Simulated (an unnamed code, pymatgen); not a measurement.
**What does LiNb3 look like in a diffractometer?**

Space group P4/mmm (no. 123), a = 4.4961 Å, c = 3.3730 Å.

| site | atom | x | y | z |
| --- | --- | --- | --- | --- |
| 1c | Nb | 1/2 | 1/2 | 0 |
| 2e | Nb | 1/2 | 0 | 1/2 |
| 1a | Li | 0 | 0 | 0 |

The structure is made up (other elements in a known structure type) and was relaxed with DFT (PBE) in that symmetry; it need not be stable.

Q: Which lines appear with neutrons of λ = 2.0775 Å between 5° and 120°, and how strong are they (lines of intensity 0.5 or more; isotropic B of 0.44 Å² (Nb) and 0.82 Å² (Li))?

| 2θ (°) | d (Å) | I | hkl |
| --- | --- | --- | --- |
| 26.716 | 4.4961 | 38.4 | 100 |
| 35.872 | 3.3730 | 10.9 | 001 |
| 38.141 | 3.1792 | 19.5 | 110 |
| 45.286 | 2.6982 | 28.5 | 101 |
| 53.357 | 2.3135 | 100.0 | 111 |
| 55.041 | 2.2481 | 47.5 | 200 |
| 62.209 | 2.0107 | 16.6 | 210 |
| 67.461 | 1.8707 | 14.6 | 201 |
| 73.945 | 1.7271 | 25.6 | 211 |
| 76.037 | 1.6865 | 14.6 | 002 |
| 81.606 | 1.5896 | 26.7 | 220 |
| 82.268 | 1.5791 | 11.2 | 102 |
| 87.751 | 1.4987 | 5.2 | 300 |
| 88.407 | 1.4899 | 10.3 | 112 |
| 92.504 | 1.4379 | 9.9 | 221 |
| 93.871 | 1.4218 | 9.8 | 310 |
| 98.652 | 1.3696 | 9.4 | 301 |
| 100.702 | 1.3491 | 44.2 | 202 |
| 104.903 | 1.3102 | 86.8 | 311 |
| 107.005 | 1.2922 | 18.0 | 212 |
| 112.816 | 1.2470 | 8.9 | 320 |

The strongest lines are 111 at 53.36°, 311 at 104.90° and 200 at 55.04°. Calculated with pymatgen: kinematic powder neutron diffraction, constant wavelength, bound coherent scattering lengths of natural elements, Lorentz factor 1/(sin² θ cos θ), nuclear scattering alone.

Intensity goes as |F|² × multiplicity × Lorentz factor, with F = Σ b exp(−B s²) × Σ exp 2πi(hx + ky + lz) over the elements, s = sin θ/λ (b in fm):

| hkl | s (Å⁻¹) | Nb: b·T × phase sum | Li: b·T × phase sum | abs F | m | L | I |
| --- | --- | --- | --- | --- | --- | --- | --- |
| 111 | 0.216 | 6.91 × (3.00) | -1.83 × (1.00) | 18.9 | 8 | 5.6 | 100.0 |
| 211 | 0.290 | 6.80 × (-1.00) | -1.77 × (1.00) | 8.6 | 16 | 3.5 | 25.6 |
| 102 | 0.317 | 6.75 × (-1.00) | -1.75 × (1.00) | 8.5 | 8 | 3.1 | 11.2 |

For 111, |F| is 84 % of what all atoms in phase would give; for 102 it is 39 %.

Run times and hardware (LiNb3), all on 4 threads of Arm Neoverse V2, shared host:

| program | run | level | atoms | k-mesh | cutoff | wall time |
| --- | --- | --- | --- | --- | --- | --- |
| pymatgen | neutron powder pattern | – | – | – | – | 1.1 s |
| unnamed code | cell relaxation | PBE | 4 | 6×6×7 | 420 eV | 6.9 s |

[A formula made up here can match a known compound.]
